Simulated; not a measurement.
# 1T-TaSSe monolayer in a perpendicular field, part 2 of 2

Aim: how the 1T-TaSSe monolayer screens a field along its normal, and what the field does to its bands. A positive field points along +c.

Plane-wave DFT, PBE-D3(BJ), built-in PAW (set soft_1); PAW set soft_1.

So far. Step 2 (Relaxing the slab): The lattice constant a goes from 3.405 to 3.403 Å.

### Step 3. Atoms held, field 0

A sawtooth potential applies the field, turning back in the middle of the vacuum. With the dipole correction the typed value is the field outside the slab. The induced dipole is small, so the SCF threshold is tight.

The cell differs from the one that the last finished run ended in (c 38.225 → 21.198 Å).

The input, input.yaml:

```yaml
crystal:
  lattice:
    - [3.4034269031, 0.0, 0.0]
    - [-1.7017134516, 2.947454158, 0.0]
    - [0.0, 0.0, 21.197776146]
  atoms:
    - { symbol: Se, position: [0.6666666667, 0.3333333333, 0.4245728391] }
    - { symbol: Ta, position: [0.0, 0.0, 0.5048168399] }
    - { symbol: S, position: [0.3333333333, 0.6666666667, 0.5754271609] }
kpoints:
  mp_grid: { grid: [18, 18, 1] }
  band_path:
    path: [[0, 0, 0], [0.5, 0, 0], [0.33333333, 0.33333333, 0], [0, 0, 0]]
    npoints: 16
hamiltonian:
  xc: pbe
  dispersion: d3bj
  pseudopotentials: { kind: paw, paw: { folder: soft_1 } }
scf:
  occupations: { method: fermi_dirac, width: 0.02585 }
  convergence: { dr2_threshold: 1.0e-10 }
efield:
  axis: 3
  dipole_correction: true
  ramp_position: 0.97
  ramp_width: 0.06
  amplitude: 0
output:
  dos: { projected: true, e_range: [-6, 5] }
  write_potential: true
  write_density: true
  volumetric_format: npy
  elf: true
```

On the command line:

```sh
dft run input.yaml --threads 2 --pin off --max-ram 3072MiB --backend cpu --events-out ev --progress --plain --runs-dir out
```

Numbers of over 12 decimals in the logs are rounded to 6 here.

The log of the run:

```text
[...]
Crystal: 3 atoms, lattice volume = 212.644 Å³
Basis set: ecut = 420 eV, 4163 PW (Γ)
Bands: 22, of which v1, the nominal top of the filled ones, is band 18 counted from 1 (17 counted from 0)
Symmetry: 6 space group operations
[...]
k-points: 37 of 324 (time reversal used)
[...]
SCF iter   1: F=—  HF=-16308.492624 eV  |F-HF|=—  |Δ(HF+E_count)|=         —  Δρ=2.36e-2  dr2=1.69e0  ethr=3.10e-3  p=0.000 e·Å  D=7.03e-7 V/Å  ΔV_dip=-0.00 eV  dr2_dipole=2.41e-2  V_vac-E_F(+/−)=5.79/5.79 eV  ⟨swp⟩=10.6  Hψ=5118  notcnv=0
efield: sawtooth ramp at fractional position 0.9700 (set: `efield.ramp_position`, or a place that a band, a saddle search or an elastic batch's reference lends), width 0.0600; the density the first Hamiltonian is built on has a dipole p = 0.000 e·Å; the dipole correction subtracts the counter field D = 7.03e-7 V/Å, which shifts the + side's vacuum level by -0.00 eV against the − side's; the planar-averaged density in the ramp window peaks in size at 7.4e-6 e/Å³
[...]
SCF iter   2: F=—  HF=-16308.233310 eV  |F-HF|=—  |Δ(HF+E_count)|=   2.59e-1  Δρ=1.48e-2  dr2=6.83e-1  ethr=3.10e-3  p=-0.029 e·Å  D=-2.44e-2 V/Å  ΔV_dip=0.52 eV  dr2_dipole=5.74e-3  V_vac-E_F(+/−)=4.51/3.99 eV  ⟨swp⟩=3.7  Hψ=2332  notcnv=0  defer=3
[...]
SCF iter  10: F=-16308.018813 eV  HF=-16308.018813 eV  |F-HF|=3.80e-10  |Δ(HF+E_count)|=   5.01e-9  Δρ=2.74e-7  dr2=7.08e-11  ethr=1.00e-12  p=-0.023 e·Å  D=-1.94e-2 V/Å  ΔV_dip=0.41 eV  dr2_dipole=3.01e-14  V_vac-E_F(+/−)=5.02/4.61 eV  ⟨swp⟩=3.8  Hψ=3326  notcnv=0
SCF 1 converged in 10 iterations: F = -16308.018813 eV  dr2 = 7.08e-11
[...]
NSCF: frozen V_eff on 49 k-points
efield: sawtooth ramp at fractional position 0.9700 (kept from the solve that this one continues, or follows in the run), width 0.0600; the density the first Hamiltonian is built on has a dipole p = -0.023 e·Å; the dipole correction subtracts the counter field D = -1.94e-2 V/Å, which shifts the + side's vacuum level by +0.41 eV against the − side's; the planar-averaged density in the ramp window peaks in size at 7.5e-6 e/Å³
[...]
SCF converged after 10 iterations
Free energy (F): -16308.018813 eV
[...]
Internal energy: -16308.016663 eV  (E = F + TS)
E sigma→0 (E₀):  -16308.017738 eV
Entropy (-TS):   -0.002150 eV (-0.717 meV/atom)
Fermi energy:    -0.219850 eV
Dipole field:    D = -0.019434 V/Å  (p = -0.022838 e·Å, saw-weighted, corrected)
Work function:   Φ+ = 5.0244 eV   Φ− = 4.6124 eV
Levels:          The Fermi level and band energies are counted from a zero that moves with the ramp; work functions are not
[...]
--- Band table (eV; the first three rows and the last of 37) ---
  k-point 0: bands = [... 14 lower, -2.8808, -0.4860, -0.4860, -0.0401, -0.0401, 0.0540, 3.7252, 3.7863]
  k-point 1: bands = [... 14 lower, -2.7182, -1.0145, -0.7804, -0.0228, 0.2608, 0.3294, 3.5496, 3.7645]
  k-point 2: bands = [... 14 lower, -2.4797, -1.8454, -1.1810, -0.1264, 0.6586, 0.6783, 3.1749, 3.7248]
  k-point 36: bands = [... 14 lower, -3.7619, -3.6804, -3.6676, 1.2197, 1.2882, 1.2898, 3.9754, 4.0844]
```

Elapsed: 14 s, on 2 threads of Arm Neoverse V2, shared host; peak memory 0.51 GiB; 28 s of CPU time.

Numbers from this step:

```yaml
energy_at_zero_smearing: -16308.0177 eV
work_function_upper_face: 5.024 eV
work_function_lower_face: 4.612 eV
dipole_along_the_normal: -0.02284 e·Å
step_between_the_vacuum_levels: 0.4120 eV
```

Running mean over a fixed 2.5 Å (it still follows the layers) of the planar mean; the ramp of the sawtooth is left out. The electron's electrostatic potential energy less the Fermi level by z:

| z (Å) | electron's electrostatic potential energy less the Fermi level (eV) |
| --- | --- |
| 2.94 | 4.61 |
| 3.39 | 4.61 |
| 3.83 | 4.61 |
| 4.12 | 4.61 |
| 4.56 | 4.61 |
| 5.01 | 4.61 |
| 5.45 | 4.61 |
| 5.89 | 4.59 |
| 6.18 | 4.55 |
| 6.62 | 4.39 |
| 7.07 | 3.76 |
| 7.51 | 2.47 |
| 7.95 | 1.12 |
| 8.39 | -0.493 |
| 8.69 | -1.67 |
| 9.13 | -4.00 |
| 9.57 | -6.75 |
| 10.01 | -8.49 |
| 10.45 | -9.34 |
| 10.75 | -9.76 |
| 11.19 | -10.1 |
| 11.63 | -9.08 |
| 12.07 | -6.11 |
| 12.51 | -3.12 |
| 12.81 | -1.61 |
| 13.25 | 0.641 |
| 13.69 | 2.84 |
| 14.13 | 4.38 |
| 14.57 | 4.87 |
| 15.02 | 4.99 |
| 15.31 | 5.01 |
| 15.75 | 5.02 |
| 16.19 | 5.02 |
| 16.63 | 5.02 |
| 17.08 | 5.02 |
| 17.37 | 5.02 |
| 17.81 | 5.02 |
| 18.25 | 5.02 |

The density of states has structure finer than the step of the table below, so its rows give means over 0.2 eV, whole bins alone (the curve runs from -6 to 1.99 eV). Peaks (eV: height): -4.90: 7.51, -4.13: 6.61, -3.79: 7.80, -3.46: 6.94, -2.77: 14.8, 0.15: 3.53, 0.89: 3.29.

Table of density of states by energy, zero at the Fermi level; means over each step:

| energy (eV) | density of states (states/eV a cell) |
| --- | --- |
| -5.8 | 1.77 |
| -5.6 | 1.82 |
| -5.4 | 1.85 |
| -5.2 | 1.25 |
| -5.0 | 4.59 |
| -4.8 | 3.70 |
| -4.6 | 0.834 |
| -4.4 | 1.60 |
| -4.2 | 4.05 |
| -4.0 | 2.44 |
| -3.8 | 4.07 |
| -3.6 | 4.69 |
| -3.4 | 3.38 |
| -3.2 | 1.52 |
| -3.0 | 1.66 |
| -2.8 | 4.11 |
| -2.6 | 2.56 |
| -2.4 | 2.31 |
| -2.2 | 2.11 |
| -2.0 | 2.11 |
| -1.8 | 1.74 |
| -1.6 | 1.06 |
| -1.4 | 0.536 |
| -1.2 | 0.364 |
| -1.0 | 0.682 |
| -0.8 | 0.974 |
| -0.6 | 1.03 |
| -0.4 | 1.07 |
| -0.2 | 1.20 |
| 0.0 | 1.65 |
| 0.2 | 2.23 |
| 0.4 | 0.863 |
| 0.6 | 0.883 |
| 0.8 | 1.21 |
| 1.0 | 2.13 |
| 1.2 | 1.90 |
| 1.4 | 1.69 |
| 1.6 | 1.65 |
| 1.8 | 1.66 |

Projected DOS per atom over height of the atomic layer and energy from the Fermi level. Layers: Se Ta S from below.

Ten even steps from '0' (0.11 states/eV) to '9' (2.08 states/eV), each cell a mean:
```
050
150
151
020
030
060
020
020
000
000
311
513
513
513
223
579
345
222
324
434
122
122
```
Columns: height of the atomic layer (Å) from 9 to 12.2 (not evenly spaced); rows upwards: energy from the Fermi level (eV) from -5.96 to 1.96.

The electronic bands at the labelled points (eV, zero at the Fermi level):

| point | band 14 | band 15 | band 16 | band 17 | band 18 | band 19 | band 20 | band 21 |
| --- | --- | --- | --- | --- | --- | --- | --- | --- |
| Γ | -3.54 | -2.66 | -0.27 | -0.27 | 0.18 | 0.18 | 0.27 | 3.95 |
| halfway | -3.89 | -3.39 | -2.12 | -1.60 | -0.51 | 1.50 | 1.67 | 3.39 |
| M | -4.21 | -3.65 | -2.78 | -1.62 | -1.10 | 2.42 | 2.92 | 4.21 |
| halfway | -4.06 | -3.82 | -3.28 | -2.84 | 0.10 | 2.15 | 2.42 | 3.70 |
| K | -5.01 | -3.54 | -3.46 | -3.45 | 1.44 | 1.51 | 1.51 | 4.20 |
| halfway | -4.29 | -3.34 | -2.77 | -1.98 | 0.24 | 0.84 | 2.24 | 3.25 |
| Γ | -3.54 | -2.66 | -0.27 | -0.27 | 0.18 | 0.18 | 0.27 | 3.95 |

ELF in the ca plane at fractional y = 0.000, with atoms of Ta within 0.2 Å of it. It is the smooth field of the valence electrons, not physical close to the nuclei.

Ten even steps from '0' (0.00) to '9' (0.78), each cell a mean:
```
00000000000000122287596221000000000000000000
00000000000012455348973344210000000000000000
00000000000246788632224788641000000000000000
00000000002479999863247999874100000000000000
00000000002589999864358999974200000000000000
00000000001368898742136899853100000000000000
00000000000124677435643566420000000000000000
00000000000001233269895232100000000000000000
00000000000000111285177211000000000000000000
```
Columns run along c (16.0 Å, from fractional 0.16 to 0.92 of the cell), rows up along a (3.4 Å). Atoms in or near the plane, at fractional coordinates: Ta at (0.50, 0.00).

Valence density in the ca plane at fractional y = 0.000, with atoms of Ta within 0.2 Å of it. It is the smooth field of the valence electrons, not physical close to the nuclei.

Ten steps, logarithmic in the rise over the least value, from '0' (0.0 e/Å³) to '9' (4.5 e/Å³), each cell a mean:
```
00000000000000000112347999853210000000000000
00000000000000000123345788643321000000000000
00000000000000001234444455444432100000000000
00000000000000001345554333455442100000000000
00000000000000001345554333455542100000000000
00000000000000001234544444444432100000000000
00000000000000001233444676544321000000000000
00000000000000000122346999853211000000000000
00000000000000000112347999953210000000000000
```
Columns run along c (16.0 Å, from fractional 0.09 to 0.84 of the cell), rows up along a (3.4 Å). Atoms in or near the plane, at fractional coordinates: Ta at (0.50, 0.00).

Electrostatic potential energy in the ca plane at fractional y = 0.000, with atoms of Ta within 0.2 Å of it. With pseudopotentials it is smooth inside the atoms' cores, unlike the true potential.

Ten even steps from '0' (-37 eV) to '9' (5 eV), each cell a mean:
```
99999999999999998510002789999999999999999999
99999999999999998741015799999999999999999999
99999999999999888876567889999999999999999999
99999999999998877888888878999999999999999999
99999999999998767888888878999999999999999999
99999999999999878887778888999999999999999999
99999999999999988763246889999999999999999999
99999999999999998620003789999999999999999999
99999999999999998500001689999999999999999999
```
Columns run along c (16.0 Å, from fractional 0.16 to 0.92 of the cell; values clipped at the 3rd and 97th percentile), rows up along a (3.4 Å). Atoms in or near the plane, at fractional coordinates: Ta at (0.50, 0.00).

The work function of the upper face is 5.02 eV.

### Step 4. Atoms held, field 0.1 V/Å

Edit input.yaml of step 3 so:

```diff
@@ -24,7 +24,6 @@
   dipole_correction: true
-  ramp_position: 0.97
-  ramp_width: 0.06
-  amplitude: 0
+  ramp_position: 0.941
+  ramp_width: 0.1109
+  amplitude: 0.1
 output:
-  dos: { projected: true, e_range: [-6, 5] }
   write_potential: true
@@ -32,2 +31 @@
   volumetric_format: npy
-  elf: true
```

The log of the run:

```text
[...]
Crystal: 3 atoms, lattice volume = 212.644 Å³
Basis set: ecut = 420 eV, 4163 PW (Γ)
Bands: 22, of which v1, the nominal top of the filled ones, is band 18 counted from 1 (17 counted from 0)
Symmetry: 6 space group operations
[...]
k-points: 37 of 324 (time reversal used)
[...]
--- Band table (eV; the first three rows and the last of 37) ---
  k-point 0: bands = [... 14 lower, -2.8839, -0.4860, -0.4860, -0.0392, -0.0392, 0.0589, 3.5518, 3.7875]
  k-point 1: bands = [... 14 lower, -2.7208, -1.0145, -0.7804, -0.0199, 0.2616, 0.3320, 3.5166, 3.6962]
  k-point 2: bands = [... 14 lower, -2.4812, -1.8466, -1.1812, -0.1233, 0.6605, 0.6791, 3.1700, 3.7261]
  k-point 36: bands = [... 14 lower, -3.7489, -3.6907, -3.6665, 1.2212, 1.2869, 1.2901, 3.9722, 4.0916]
[key lines of the parts left out:]
SCF converged after 10 iterations
Free energy (F): -16308.017983 eV
Fermi energy:    -0.217998 eV
Dipole field:    D = 0.005315 V/Å  (p = 0.006246 e·Å, saw-weighted, corrected)
```

The job ended after 13 s (2 threads; peak memory 0.49 GiB; 26 s of CPU time).

The dipole is 0.00625 e·Å, 0.0291 e·Å from its value without field.

### Step 5. Atoms held, field -0.1 V/Å

Edit input.yaml of step 4 so:

```diff
@@ -26,3 +26,3 @@
   ramp_width: 0.1109
-  amplitude: 0.1
+  amplitude: -0.1
 output:
```

The log of the run:

```text
[...]
Crystal: 3 atoms, lattice volume = 212.644 Å³
Basis set: ecut = 420 eV, 4163 PW (Γ)
Bands: 22, of which v1, the nominal top of the filled ones, is band 18 counted from 1 (17 counted from 0)
Symmetry: 6 space group operations
[...]
k-points: 37 of 324 (time reversal used)
[...]
--- Band table (eV; the first three rows and the last of 37) ---
  k-point 0: bands = [... 14 lower, -2.8757, -0.4839, -0.4839, -0.0390, -0.0390, 0.0510, 3.7872, 3.7872]
  k-point 1: bands = [... 14 lower, -2.7137, -1.0124, -0.7784, -0.0237, 0.2621, 0.3287, 3.5583, 3.7654]
  k-point 2: bands = [... 14 lower, -2.4761, -1.8421, -1.1786, -0.1274, 0.6584, 0.6796, 3.1773, 3.7256]
  k-point 36: bands = [... 14 lower, -3.7729, -3.6680, -3.6665, 1.2202, 1.2914, 1.2916, 3.9805, 4.0791]
[key lines of the parts left out:]
SCF converged after 10 iterations
Free energy (F): -16308.022551 eV
Fermi energy:    -0.219626 eV
Dipole field:    D = -0.044172 V/Å  (p = -0.051908 e·Å, saw-weighted, corrected)
```

It took 13 s on 2 threads; peak memory 0.49 GiB.

The dipole is -0.0519 e·Å, -0.0291 e·Å from its value without field.

### Step 6. Response, atoms held

This step: plane-wave DFT, PBE-D3(BJ), built-in PAW (set soft_1); response to a field along the normal, atoms held; PAW set soft_1.

The dipoles give the slope, and the difference of two potentials shows where the field is screened.

Numbers from this step:

| Quantity | Value |
| --- | --- |
| equivalent conductor thickness p/(ε₀AE) | 5.245 Å |
| distance between the outer atoms | 3.198 Å |

The dipole of the cell by applied field:

| applied field (V/Å) | dipole of the cell (e·Å) |
| --- | --- |
| -0.1000 | -0.0519 |
| 0.0000 | -0.0228 |
| 0.1000 | 0.00625 |

Local field over the applied field, running mean. From the potentials at -0.1 and 0.1 V/Å; running mean over 2.5 Å. Local field over applied field against z:

| z (Å) | local field over applied field |
| --- | --- |
| 4.12 | 0.999 |
| 4.42 | 0.999 |
| 4.86 | 0.997 |
| 5.15 | 0.994 |
| 5.59 | 0.984 |
| 5.89 | 0.971 |
| 6.18 | 0.949 |
| 6.62 | 0.885 |
| 6.92 | 0.816 |
| 7.21 | 0.728 |
| 7.65 | 0.577 |
| 7.95 | 0.471 |
| 8.39 | 0.314 |
| 8.69 | 0.218 |
| 8.98 | 0.142 |
| 9.42 | 0.0759 |
| 9.72 | 0.0574 |
| 10.01 | 0.0476 |
| 10.45 | 0.0396 |
| 10.75 | 0.0425 |
| 11.19 | 0.0599 |
| 11.48 | 0.0762 |
| 11.78 | 0.103 |
| 12.22 | 0.185 |
| 12.51 | 0.268 |
| 12.81 | 0.366 |
| 13.25 | 0.524 |
| 13.54 | 0.629 |
| 13.98 | 0.776 |
| 14.28 | 0.857 |
| 14.57 | 0.915 |
| 15.02 | 0.965 |
| 15.31 | 0.981 |
| 15.60 | 0.990 |
| 16.05 | 0.996 |
| 16.34 | 0.998 |
| 16.78 | 0.999 |
| 17.08 | 1.000 |

Electrons, planar mean, per unit field. Table of induced electron density by z:

| z (Å) | induced electron density (e/Å³ per V/Å) |
| --- | --- |
| 4.5 | 6.0e-6 |
| 5.0 | 1.9e-5 |
| 5.5 | 5.8e-5 |
| 6.0 | 1.7e-4 |
| 6.5 | 4.7e-4 |
| 7.0 | 0.00119 |
| 7.5 | 0.00260 |
| 8.0 | 0.00364 |
| 8.5 | 0.00175 |
| 9.0 | 7.5e-4 |
| 9.5 | 6.1e-4 |
| 10.0 | -9.5e-4 |
| 10.5 | -3.0e-4 |
| 11.0 | 6.6e-4 |
| 11.5 | 5.2e-5 |
| 12.0 | -7.4e-4 |
| 12.5 | -0.00138 |
| 13.0 | -0.00370 |
| 13.5 | -0.00288 |
| 14.0 | -0.00129 |
| 14.5 | -4.8e-4 |
| 15.0 | -1.6e-4 |
| 15.5 | -5.2e-5 |
| 16.0 | -1.6e-5 |
| 16.5 | -4.9e-6 |
| 17.0 | -1.5e-6 |

By hand: between -0.1 and 0.1 V/Å the dipole changes by 0.05815 e·Å, a slope of 0.2908 e·Å²/V. A perfect conductor of thickness t has p = ε₀AEt, so t = 180.95 × 0.2908 / 10.031 = 5.25 Å (e/ε₀ = 180.95 V·Å, A in Å²).

The induced dipole is that of a conductor 5.25 Å thick.

### Step 7. What came out

```
gap without field                          : none
work function, upper face                  : 5.02 eV
step between the vacuum levels             : 0.412 eV
equivalent conductor thickness, atoms held : 5.25 Å
```

The induced dipole equals that of a perfect conductor 5.25 Å thick, while the outer atoms lie 3.20 Å apart. The two faces differ: the vacuum level above lies 0.41 eV higher than the one below. There is no gap over 0.03 eV, with or without the field. The first relaxation ran with spin and lost its moment, and the later runs have none; other magnetic states were not tried. Spin-orbit coupling is left out, which matters for the bands of elements this heavy.

[Logs are printed without paths, hosts, clocks, repeated set-up lines and the standing remarks that a program may print on its own settings, such as how far it seeks lower states.]

[Hosts, paths, dates, database ids (printed as entryN), source tags and the programs' standing remarks are cut or masked in the printed files.]

[Maps of the electrostatic potential energy from the program leave out the sawtooth potential of an applied field or a dipole correction, so their vacuum need not be flat; planar profiles and work functions include it.]

[The density of states shown here was stored with 400 of the rows of the run's finer table, so its peaks can read low, often by over a quarter, or be missed, and its means over a window can be off by a tenth or more.]
